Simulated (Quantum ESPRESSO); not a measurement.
# 1T-HfO2, 2 layers, AA stacking: a series in the field along the normal, part 3 of 4

What law, if any, do the results for 1T-HfO2, 2 layers, AA stacking follow against the field along the normal?

Quantum ESPRESSO 7.5; plane-wave DFT, PBE, GBRV ultrasoft pseudopotentials.

So far. Step 2 (Relaxing cell and ions of the reference):  The last row is no step: it is a fresh SCF in the final cell with a new plane-wave basis, -0 meV from the row before.

**5. Bands along a path, 0 V/Å**

Bands along a path place the edges.

m0.bands.in

```
&control
  prefix = 'm0.bands'
  outdir = './out'
  pseudo_dir = './pseudo'
  calculation = 'bands'
  tefield = .true.
  dipfield = .true.
/
&system
  ibrav = 0
  nat = 6
  ntyp = 2
  ecutwfc = 40
  ecutrho = 200
  occupations = 'smearing'
  smearing = 'fd'
  degauss = 0.002
  edir = 3
  emaxpos = 0.97
  eopreg = 0.04
  eamp = 0.0
  nbnd = 30
/
&electrons
  conv_thr = 1e-07
  mixing_beta = 0.4
  electron_maxstep = 120
  mixing_mode = 'local-TF'
/
ATOMIC_SPECIES
  O   15.9990  o_pbe_v1.2.uspp.F.UPF
  Hf  178.4900  hf_pbe_v1.uspp.F.UPF
CELL_PARAMETERS angstrom
  3.23619775900000 0.00000000000000 0.00000000000000
  -1.61809888000000 2.80262947100000 0.00000000000000
  0.00000000000000 0.00000000000000 25.23718175200000
ATOMIC_POSITIONS crystal
  O   0.666666666700 0.333333333300 0.367579903700
  Hf  0.000000000000 0.000000000000 0.406006592500
  O   0.333333333300 0.666666666700 0.444368370100
  O   0.666666666700 0.333333333300 0.555631629900
  Hf  0.000000000000 0.000000000000 0.593993407500
  O   0.333333333300 0.666666666700 0.632420096300
K_POINTS crystal_b
4
  0.0000000000 0.0000000000 0.0000000000 10
  0.5000000000 0.0000000000 0.0000000000 10
  0.3333333333 0.3333333333 0.0000000000 10
  0.0000000000 0.0000000000 0.0000000000 1
```

On the command line:

```bash
$ cp -r out/m0.scf.save out/m0.bands.save
$ cp out/m0.scf.xml out/m0.bands.xml
$ OMP_NUM_THREADS=1 mpirun -n 4 pw.x -nk 4 -in m0.bands.in > m0.bands.out
```

The program printed:

```text
[banner, memory and clock lines left out]
Program PWSCF v.7.5 starts

          URL

     Presently no symmetry can be used with electric field

     Atomic positions and unit cell read from directory:
     ./out/m0.bands.save/

     G-vector sticks info

     bravais-lattice index     =            0
     lattice parameter (alat)  =       6.1155  a.u.
     unit-cell volume          =    1544.6788 (a.u.)^3
     number of atoms/cell      =            6
     number of atomic types    =            2
     number of electrons       =        48.00
     number of Kohn-Sham states=           30
     kinetic-energy cutoff     =      40.0000  Ry
     charge density cutoff     =     200.0000  Ry
     Exchange-correlation= SLA  PW   PBE  PBE
                           (   1   4   3   4   0   0   0)

     celldm(1)=   6.115527  celldm(2)=   0.000000  celldm(3)=   0.000000
     celldm(4)=   0.000000  celldm(5)=   0.000000  celldm(6)=   0.000000

     crystal axes: (cart. coord. in units of alat)
               a(1) = (   1.000000   0.000000   0.000000 )
               a(2) = (  -0.500000   0.866025   0.000000 )
               a(3) = (   0.000000   0.000000   7.798405 )

     reciprocal axes: (cart. coord. in units 2 pi/alat)
               b(1) = (  1.000000  0.577350 -0.000000 )
               b(2) = (  0.000000  1.154701  0.000000 )
               b(3) = (  0.000000 -0.000000  0.128231 )

     PseudoPot. # 1 for O  read from file:
     ./pseudo/o_pbe_v1.2.uspp.F.UPF
     Pseudo is Ultrasoft + core correction, Zval =  6.0
     Generated by new atomic code, or converted to UPF format
     Using radial grid of  737 points,  5 beta functions with:
                l(1) =   0
                l(2) =   0
                l(3) =   1
                l(4) =   1
                l(5) =   2
     Q(r) pseudized with  8 coefficients,  rinner =    0.900   0.900   0.900
                                                       0.900   0.900

     PseudoPot. # 2 for Hf read from file:
     ./pseudo/hf_pbe_v1.uspp.F.UPF
     Pseudo is Ultrasoft + core correction, Zval = 12.0
     Generated by new atomic code, or converted to UPF format
     Using radial grid of  921 points,  8 beta functions with:
                l(1) =   0
                l(2) =   0
                l(3) =   0
                l(4) =   1
                l(5) =   1
                l(6) =   2
                l(7) =   2
                l(8) =   3
     Q(r) pseudized with  6 coefficients,  rinner =    1.200   1.200   1.200
                                                       1.200   1.200   1.200
                                                       1.200

     atomic species   valence    mass     pseudopotential
     O                 6.00    15.99900     O ( 1.00)
     Hf               12.00   178.49000     Hf( 1.00)

     No symmetry found

   Cartesian axes

     site n.     atom                  positions (alat units)
         1        O      tau(   1) = (   0.5000000   0.2886751   2.8665371  )
         2        Hf     tau(   2) = (   0.0000000   0.0000000   3.1662040  )
         3        O      tau(   3) = (  -0.0000000   0.5773503   3.4653647  )
         4        O      tau(   4) = (   0.5000000   0.2886751   4.3330406  )
         5        Hf     tau(   5) = (   0.0000000   0.0000000   4.6322013  )
         6        O      tau(   6) = (  -0.0000000   0.5773503   4.9318682  )

     number of k points=    31  Fermi-Dirac smearing, width (Ry)=  0.0020
                       cart. coord. in units 2pi/alat
        k(    1) = (   0.0000000   0.0000000   0.0000000), wk =   0.0645161
        k(    2) = (   0.0500000   0.0288675   0.0000000), wk =   0.0645161
        k(    3) = (   0.1000000   0.0577350   0.0000000), wk =   0.0645161
        k(    4) = (   0.1500000   0.0866025   0.0000000), wk =   0.0645161
        k(    5) = (   0.2000000   0.1154701   0.0000000), wk =   0.0645161
        k(    6) = (   0.2500000   0.1443376   0.0000000), wk =   0.0645161
        k(    7) = (   0.3000000   0.1732051   0.0000000), wk =   0.0645161
        k(    8) = (   0.3500000   0.2020726   0.0000000), wk =   0.0645161
        k(    9) = (   0.4000000   0.2309401   0.0000000), wk =   0.0645161
        k(   10) = (   0.4500000   0.2598076   0.0000000), wk =   0.0645161
        k(   11) = (   0.5000000   0.2886751   0.0000000), wk =   0.0645161
        k(   12) = (   0.4833333   0.3175426   0.0000000), wk =   0.0645161
        k(   13) = (   0.4666667   0.3464102   0.0000000), wk =   0.0645161
        k(   14) = (   0.4500000   0.3752777   0.0000000), wk =   0.0645161
        k(   15) = (   0.4333333   0.4041452   0.0000000), wk =   0.0645161
        k(   16) = (   0.4166667   0.4330127   0.0000000), wk =   0.0645161
        k(   17) = (   0.4000000   0.4618802   0.0000000), wk =   0.0645161
        k(   18) = (   0.3833333   0.4907477   0.0000000), wk =   0.0645161
        k(   19) = (   0.3666667   0.5196152   0.0000000), wk =   0.0645161
        k(   20) = (   0.3500000   0.5484828   0.0000000), wk =   0.0645161
        k(   21) = (   0.3333333   0.5773503   0.0000000), wk =   0.0645161
        k(   22) = (   0.3000000   0.5196152   0.0000000), wk =   0.0645161
        k(   23) = (   0.2666667   0.4618802   0.0000000), wk =   0.0645161
        k(   24) = (   0.2333333   0.4041452   0.0000000), wk =   0.0645161
        k(   25) = (   0.2000000   0.3464102   0.0000000), wk =   0.0645161
        k(   26) = (   0.1666667   0.2886751   0.0000000), wk =   0.0645161
        k(   27) = (   0.1333333   0.2309401   0.0000000), wk =   0.0645161
        k(   28) = (   0.1000000   0.1732051   0.0000000), wk =   0.0645161
        k(   29) = (   0.0666667   0.1154701   0.0000000), wk =   0.0645161
        k(   30) = (   0.0333333   0.0577350   0.0000000), wk =   0.0645161
        k(   31) = (   0.0000000   0.0000000   0.0000000), wk =   0.0645161

     Dense  grid:    73853 G-vectors     FFT dimensions: (  27,  27, 216)

     Smooth grid:    52921 G-vectors     FFT dimensions: (  25,  25, 200)

     Check: negative core charge=   -0.000018

     The potential is recalculated from file :
     ./out/m0.bands.save/charge-density

     negative rho (up, down):  2.249E-01 0.000E+00

     Adding external electric field

     Computed dipole along edir(3) :
        Dipole                0.0000 Ry au,          0.0000 Debye
        Dipole field          0.0000 Ry au,

        Potential amp.       -0.0000 Ry
        Total length         45.7837 bohr

     Starting wfcs are   42 randomized atomic wfcs

     Band Structure Calculation
     Davidson diagonalization with overlap

     ethr =  2.08E-10,  avg # of iterations = 24.5

     End of band structure calculation

[...]
2.5319   2.6976   3.8455   4.0211   4.4898   4.5144

          k = 0.4000 0.2309 0.0000 (  6608 PWs)   bands (ev):

   -62.4215 -62.4215 -31.6158 -31.6152 -31.1713 -31.1698 -31.0078 -31.0077
   -18.6754 -18.6547 -17.6858 -17.6585  -6.4960  -6.3923  -4.9845  -4.9372
    -4.6929  -4.4794  -3.7848  -3.5200  -3.3995  -3.3421  -2.7983  -2.5719
     2.4845   2.6561   3.7612   3.9346   4.6872   4.7077

          k = 0.4500 0.2598 0.0000 (  6634 PWs)   bands (ev):

   -62.4188 -62.4188 -31.6688 -31.6683 -31.1582 -31.1567 -31.0185 -31.0184
   -18.7249 -18.7085 -17.5725 -17.5509  -6.6589  -6.5668  -4.9467  -4.8959
    -4.4416  -4.2267  -3.7037  -3.5432  -3.3885  -3.3303  -2.9086  -2.6422
     2.4440   2.6209   3.7020   3.8670   4.8118   4.8276

          k = 0.5000 0.2887 0.0000 (  6616 PWs)   bands (ev):

   -62.4179 -62.4179 -31.6869 -31.6865 -31.1535 -31.1521 -31.0222 -31.0221
   -18.7429 -18.7282 -17.5316 -17.5127  -6.7163  -6.6281  -4.9360  -4.8841
    -4.3095  -4.1020  -3.7223  -3.5957  -3.3815  -3.3230  -2.9399  -2.6604
     2.4276   2.6069   3.6812   3.8413   4.8548   4.8680

          k = 0.4833 0.3175 0.0000 (  6608 PWs)   bands (ev):

   -62.4178 -62.4178 -31.6837 -31.6834 -31.1532 -31.1517 -31.0284 -31.0283
   -18.7325 -18.7179 -17.5397 -17.5211  -6.6976  -6.6102  -4.9514  -4.8979
    -4.2864  -4.0832  -3.7287  -3.6105  -3.4044  -3.3384  -2.9386  -2.6647
     2.4426   2.6242   3.6786   3.8382   4.8373   4.8466

          k = 0.4667 0.3464 0.0000 (  6608 PWs)   bands (ev):

   -62.4175 -62.4175 -31.6745 -31.6742 -31.1521 -31.1506 -31.0469 -31.0467
   -18.7020 -18.6876 -17.5637 -17.5460  -6.6418  -6.5572  -4.9909  -4.9341
    -4.2241  -4.0328  -3.7565  -3.6647  -3.4615  -3.3721  -2.9351  -2.6779
     2.4833   2.6726   3.6731   3.8301   4.7861   4.7877

          k = 0.4500 0.3753 0.0000 (  6604 PWs)   bands (ev):

   -62.4170 -62.4170 -31.6595 -31.6591 -31.1503 -31.1489 -31.0765 -31.0763
   -18.6530 -18.6389 -17.6024 -17.5860  -6.5504  -6.4704  -5.0419  -4.9821
    -4.1374  -3.9642  -3.8323  -3.7742  -3.5171  -3.3989  -2.9301  -2.7011
     2.5371   2.7416   3.6712   3.8213   4.6967   4.7145

          k = 0.4333 0.4041 0.0000 (  6606 PWs)   bands (ev):

   -62.4164 -62.4164 -31.6388 -31.6384 -31.1480 -31.1466 -31.1157 -31.1155
   -18.5879 -18.5745 -17.6540 -17.6395  -6.4257  -6.3525  -5.0945  -5.0322
    -4.0565  -3.9594  -3.9556  -3.8665  -3.5420  -3.4105  -2.9254  -2.7356
     2.5869   2.8163   3.6826   3.8188   4.5913   4.6276

          k = 0.4167 0.4330 0.0000 (  6622 PWs)   bands (ev):

   -62.4157 -62.4157 -31.6127 -31.6124 -31.1626 -31.1624 -31.1454 -31.1440
   -18.5101 -18.4976 -17.7161 -17.7038  -6.2712  -6.2070  -5.1433  -5.0783
    -4.1903  -4.1554  -3.9054  -3.7956  -3.5437  -3.4124  -2.9230  -2.7825
     2.6177   2.8804   3.7152   3.8312   4.4823   4.5367

          k = 0.4000 0.4619 0.0000 (  6630 PWs)   bands (ev):

   -62.4150 -62.4150 -31.5819 -31.5816 -31.2146 -31.2145 -31.1427 -31.1413
   -18.4237 -18.4123 -17.7859 -17.7763  -6.0916  -6.0389  -5.1855  -5.1167
    -4.4072  -4.3811  -3.7936  -3.7208  -3.5358  -3.4101  -2.9256  -2.8425
     2.6232   2.9223   3.7707   3.8653   4.3788   4.4485

          k = 0.3833 0.4907 0.0000 (  6624 PWs)   bands (ev):

   -62.4143 -62.4143 -31.5470 -31.5466 -31.2693 -31.2691 -31.1401 -31.1387
   -18.3330 -18.3232 -17.8604 -17.8535  -5.8929  -5.8548  -5.2199  -5.1460
    -4.6347  -4.6152  -3.6788  -3.6526  -3.5256  -3.4072  -2.9350  -2.9151
     2.6080   2.9392   3.8427   3.9213   4.2858   4.3665

          k = 0.3667 0.5196 0.0000 (  6638 PWs)   bands (ev):

   -62.4137 -62.4137 -31.5084 -31.5081 -31.3240 -31.3237 -31.1380 -31.1366
   -18.2428 -18.2350 -17.9362 -17.9323  -5.6827  -5.6633  -5.2467  -5.1659
    -4.8571  -4.8460  -3.5942  -3.5693  -3.5159  -3.4059  -2.9964  -2.9506
     2.5832   2.9379   3.9212   3.9924   4.2045   4.2903

          k = 0.3500 0.5485 0.0000 (  6652 PWs)   bands (ev):

   -62.4133 -62.4133 -31.4671 -31.4667 -31.3763 -31.3759 -31.1365 -31.1352
   -18.1579 -18.1526 -18.0101 -18.0093  -5.4782  -5.4701  -5.2665  -5.1772
    -5.0636  -5.0591  -3.5499  -3.5220  -3.4634  -3.4077  -3.0751  -2.9677
     2.5610   2.9296   3.9975   4.0695   4.1330   4.2178

          k = 0.3333 0.5774 0.0000 (  6642 PWs)   bands (ev):

   -62.4132 -62.4132 -31.4240 -31.4239 -31.4229 -31.4229 -31.1359 -31.1346
   -18.0889 -18.0889 -18.0730 -18.0730  -5.3623  -5.2815  -5.2815  -5.2468
    -5.1788  -5.1788  -3.5265  -3.5265  -3.4137  -3.4137  -3.1151  -2.9762
     2.5518   2.9249   4.0667   4.0667   4.1455   4.1455

          k = 0.3000 0.5196 0.0000 (  6622 PWs)   bands (ev):

   -62.4139 -62.4139 -31.4958 -31.4955 -31.3337 -31.3334 -31.1383 -31.1370
   -18.2018 -18.1928 -17.9817 -17.9770  -5.5780  -5.5738  -5.2983  -5.1705
    -4.9553  -4.9258  -3.5752  -3.5660  -3.5285  -3.4352  -2.9762  -2.9254
     2.5974   2.9552   3.9332   3.9890   4.1818   4.2775

          k = 0.2667 0.4619 0.0000 (  6628 PWs)   bands (ev):

   -62.4161 -62.4161 -31.5283 -31.5279 -31.2470 -31.2468 -31.1445 -31.1432
   -18.2727 -18.2568 -17.9673 -17.9542  -5.7424  -5.7201  -5.3225  -5.1599
    -4.8112  -4.7528  -3.7323  -3.6848  -3.6278  -3.4547  -2.7870  -2.7578
     2.7336   3.0541   3.7784   3.8084   4.2805   4.3785

          k = 0.2333 0.4041 0.0000 (  6612 PWs)   bands (ev):

   -62.4201 -62.4200 -31.5144 -31.5140 -31.1922 -31.1913 -31.1315 -31.1311
   -18.2850 -18.2616 -18.0475 -18.0261  -5.7578  -5.7093  -5.3838  -5.1849
    -4.8351  -4.7659  -3.8390  -3.7734  -3.7376  -3.4925  -2.6159  -2.5627
     2.9251   3.1997   3.6000   3.6085   4.3701   4.4450

          k = 0.2000 0.3464 0.0000 (  6594 PWs)   bands (ev):

   -62.4255 -62.4255 -31.4544 -31.4539 -31.2033 -31.2017 -31.0690 -31.0690
   -18.2513 -18.2077 -18.2029 -18.1862  -5.6386  -5.5662  -5.4978  -5.2785
    -4.9833  -4.9080  -3.9239  -3.7842  -3.7503  -3.5815  -2.4611  -2.4348
     3.1126   3.3206   3.4077   3.4316   4.4087   4.4527

          k = 0.1667 0.2887 0.0000 (  6580 PWs)   bands (ev):

   -62.4320 -62.4320 -31.3552 -31.3547 -31.2308 -31.2290 -31.0067 -31.0067
   -18.4619 -18.4221 -18.1299 -18.0954  -5.6437  -5.4687  -5.4190  -5.3801
    -5.1854  -5.0978  -4.0501  -3.6934  -3.6459  -3.5996  -2.4113  -2.3654
     3.1659   3.1985   3.2959   3.4494   4.3414   4.3823

          k = 0.1333 0.2309 0.0000 (  6554 PWs)   bands (ev):

   -62.4388 -62.4388 -31.2620 -31.2599 -31.2298 -31.2296 -30.9556 -30.9556
   -18.7371 -18.6933 -17.9925 -17.9495  -5.7824  -5.6062  -5.4389  -5.4357
    -5.2842  -5.1788  -3.9754  -3.6978  -3.4277  -3.3681  -2.5052  -2.3561
     3.0246   3.0434   3.2963   3.4122   4.1684   4.2516

          k = 0.1000 0.1732 0.0000 (  6558 PWs)   bands (ev):

   -62.4453 -62.4453 -31.2920 -31.2896 -31.0974 -31.0972 -30.9168 -30.9167
   -19.0108 -18.9641 -17.8419 -17.7913  -5.8858  -5.7577  -5.6377  -5.6178
    -5.4233  -5.2005  -3.6264  -3.4840  -3.1981  -3.1042  -2.6772  -2.4285
     2.9099   2.9326   3.1989   3.2672   3.8867   4.0527

          k = 0.0667 0.1155 0.0000 (  6583 PWs)   bands (ev):

   -62.4506 -62.4506 -31.3168 -31.3142 -30.9797 -30.9796 -30.8899 -30.8899
   -19.2429 -19.1945 -17.7061 -17.6489  -5.9419  -5.8710  -5.8051  -5.7897
    -5.6121  -5.2993  -3.2102  -3.1273  -3.0615  -2.8628  -2.7754  -2.5423
     2.8447   2.8734   3.0541   3.0738   3.5086   3.7901

          k = 0.0333 0.0577 0.0000 (  6587 PWs)   bands (ev):

   -62.4541 -62.4541 -31.3331 -31.3304 -30.8982 -30.8982 -30.8743 -30.8743
   -19.3985 -19.3493 -17.6116 -17.5499  -5.9543  -5.9383  -5.9189  -5.9061
    -5.7569  -5.3936  -3.2284  -2.8115  -2.7683  -2.6978  -2.6945  -2.6323
     2.8208   2.8543   2.8961   2.9218   3.1783   3.5681

          k = 0.0000 0.0000 0.0000 (  6589 PWs)   bands (ev):

   -62.4553 -62.4553 -31.3388 -31.3360 -30.8692 -30.8692 -30.8691 -30.8691
   -19.4534 -19.4039 -17.5777 -17.5144  -5.9600  -5.9600  -5.9475  -5.9475
    -5.8152  -5.4301  -3.2839  -2.7206  -2.6491  -2.6491  -2.6207  -2.6207
     2.8174   2.8174   2.8535   2.8535   3.0599   3.4846

     XML data file, pseudopotentials, collected wavefunctions

                                        0.00s GPU  (     236 calls)
```

Wall time 17 s (4 MPI ranks of Arm Neoverse V2, shared host); peak memory 0.44 GiB.

This step gave:

```
valence top, on the run's zero : -2.356 eV
gap by band count              : 4.784 eV
```

Band numbers count within the set of bands kept for display. Electronic bands along the path, in eV, zero at the highest filled level of the SCF mesh; v1 is the highest filled band, c1 the lowest empty one:

| point | v4 | v3 | v2 | v1 | c1 | c2 | c3 | c4 |
| --- | --- | --- | --- | --- | --- | --- | --- | --- |
| Γ | -0.28 | -0.28 | -0.26 | -0.26 | 5.18 | 5.18 | 5.22 | 5.22 |
| halfway | -0.87 | -0.82 | -0.17 | -0.04 | 4.99 | 5.13 | 6.30 | 6.33 |
| M | -1.02 | -0.96 | -0.57 | -0.29 | 4.79 | 4.97 | 6.05 | 6.21 |
| halfway | -1.18 | -1.05 | -0.56 | -0.42 | 4.98 | 5.25 | 6.08 | 6.20 |
| K | -1.05 | -1.05 | -0.75 | -0.61 | 4.92 | 5.29 | 6.43 | 6.43 |
| halfway | -1.28 | -1.23 | -0.05 | 0.00 | 5.53 | 5.56 | 5.66 | 5.81 |
| Γ | -0.28 | -0.28 | -0.26 | -0.26 | 5.18 | 5.18 | 5.22 | 5.22 |

Along this path the valence top lies between K and Γ and the conduction bottom at M.

**6. Ground state, 0.05 V/Å**

m1.scf.in

```
&control
  prefix = 'm1.scf'
  outdir = './out'
  pseudo_dir = './pseudo'
  calculation = 'scf'
  tprnfor = .true.
  tefield = .true.
  dipfield = .true.
/
&system
  ibrav = 0
  nat = 6
  ntyp = 2
  ecutwfc = 40
  ecutrho = 200
  occupations = 'smearing'
  smearing = 'fd'
  degauss = 0.002
  edir = 3
  emaxpos = 0.97
  eopreg = 0.04
  eamp = 0.00097235
  nbnd = 30
/
&electrons
  conv_thr = 1e-09
  mixing_beta = 0.4
  electron_maxstep = 120
  mixing_mode = 'plain'
  startingpot = 'file'
/
ATOMIC_SPECIES
  O   15.9990  o_pbe_v1.2.uspp.F.UPF
  Hf  178.4900  hf_pbe_v1.uspp.F.UPF
CELL_PARAMETERS angstrom
  3.23619775900000 0.00000000000000 0.00000000000000
  -1.61809888000000 2.80262947100000 0.00000000000000
  0.00000000000000 0.00000000000000 25.23718175200000
ATOMIC_POSITIONS crystal
  O   0.666666666700 0.333333333300 0.367579903700
  Hf  0.000000000000 0.000000000000 0.406006592500
  O   0.333333333300 0.666666666700 0.444368370100
  O   0.666666666700 0.333333333300 0.555631629900
  Hf  0.000000000000 0.000000000000 0.593993407500
  O   0.333333333300 0.666666666700 0.632420096300
K_POINTS automatic
  12 12 1 0 0 0
```

On the command line:

```bash
$ cp -r out/m0.scf.save out/m1.scf.save
$ OMP_NUM_THREADS=1 mpirun -n 4 pw.x -nk 4 -in m1.scf.in > m1.scf.out
```

The program printed:

```text
[banner, memory and clock lines left out]
Program PWSCF v.7.5 starts
[...]
number of electrons       =        48.00
     number of Kohn-Sham states=           30
     kinetic-energy cutoff     =      40.0000  Ry
     charge density cutoff     =     200.0000  Ry
[...]
number of k points=    74  Fermi-Dirac smearing, width (Ry)=  0.0020
[...]
Dense  grid:    73853 G-vectors     FFT dimensions: (  27,  27, 216)
[...]
The initial density is read from file :
[...]
negative rho (up, down):  2.249E-01 0.000E+00
[...]
Starting wfcs are   42 randomized atomic wfcs
[...]
negative rho (up, down):  2.249E-01 0.000E+00
[...]
estimated scf accuracy    <       0.00036629 Ry
[...]
negative rho (up, down):  2.249E-01 0.000E+00
[...]
estimated scf accuracy    <       0.00037471 Ry
[...]
negative rho (up, down):  2.249E-01 0.000E+00
[...]
estimated scf accuracy    <       0.00000350 Ry
[...]
negative rho (up, down):  2.249E-01 0.000E+00
[...]
estimated scf accuracy    <       0.00000371 Ry
[...]
negative rho (up, down):  2.249E-01 0.000E+00
[...]
estimated scf accuracy    <       0.00000014 Ry
[...]
negative rho (up, down):  2.249E-01 0.000E+00
[...]
estimated scf accuracy    <       0.00000001 Ry
[...]
negative rho (up, down):  2.249E-01 0.000E+00
[...]
estimated scf accuracy    <          5.8E-09 Ry
[...]
negative rho (up, down):  2.249E-01 0.000E+00
[...]
Computed dipole along edir(3) :
        Dipole                0.0277 Ry au,          0.0703 Debye
        Dipole field          0.0002 Ry au,
        E field amplitude [Ha a.u.]:  9.7235E-04
        Potential amp.        0.0684 Ry
        Total length         45.7837 bohr
[...]
the Fermi energy is     0.9429 ev
!    total energy              =    -447.99793406 Ry
     estimated scf accuracy    <          7.2E-11 Ry
     smearing contrib. (-TS)   =       0.00000000 Ry
     internal energy E=F+TS    =    -447.99793406 Ry
[...]
one-electron contribution =   -3193.86743083 Ry
     hartree contribution      =    1602.21695714 Ry
     xc contribution           =    -180.95701459 Ry
     ewald contribution        =    1324.60960179 Ry
     electric field correction =      -0.00004756 Ry
     convergence has been achieved in   8 iterations
     negative rho (up, down):  2.249E-01 0.000E+00
[...]
Total force =     0.005433     Total SCF correction =     0.000041
[...]
```

Elapsed: 67 s, on 4 MPI ranks; peak memory 0.77 GiB; 4.4 min of CPU time.

Read from the output:

| Item | Value |
| --- | --- |
| free energy | -6095.3224 eV |
| Fermi energy | 0.9429 eV |
| dipole along the normal | 0.01464 e·Å |
| valence top, on the run's zero | -2.328 eV |
| conduction bottom, on the run's zero | 2.426 eV |
| gap by band count | 4.754 eV |

(Continued in part 4 of 4.)

[Logs are printed without paths, hosts, clocks, repeated set-up lines and the standing remarks that a program may print on its own settings, such as how far it seeks lower states.]

[Hosts, paths, dates, database ids (printed as entryN), source tags and the programs' standing remarks are cut or masked in the printed files.]

[Maps of the electrostatic potential energy from the unnamed code leave out the sawtooth potential of an applied field or a dipole correction, so their vacuum need not be flat; planar profiles and work functions include it.]
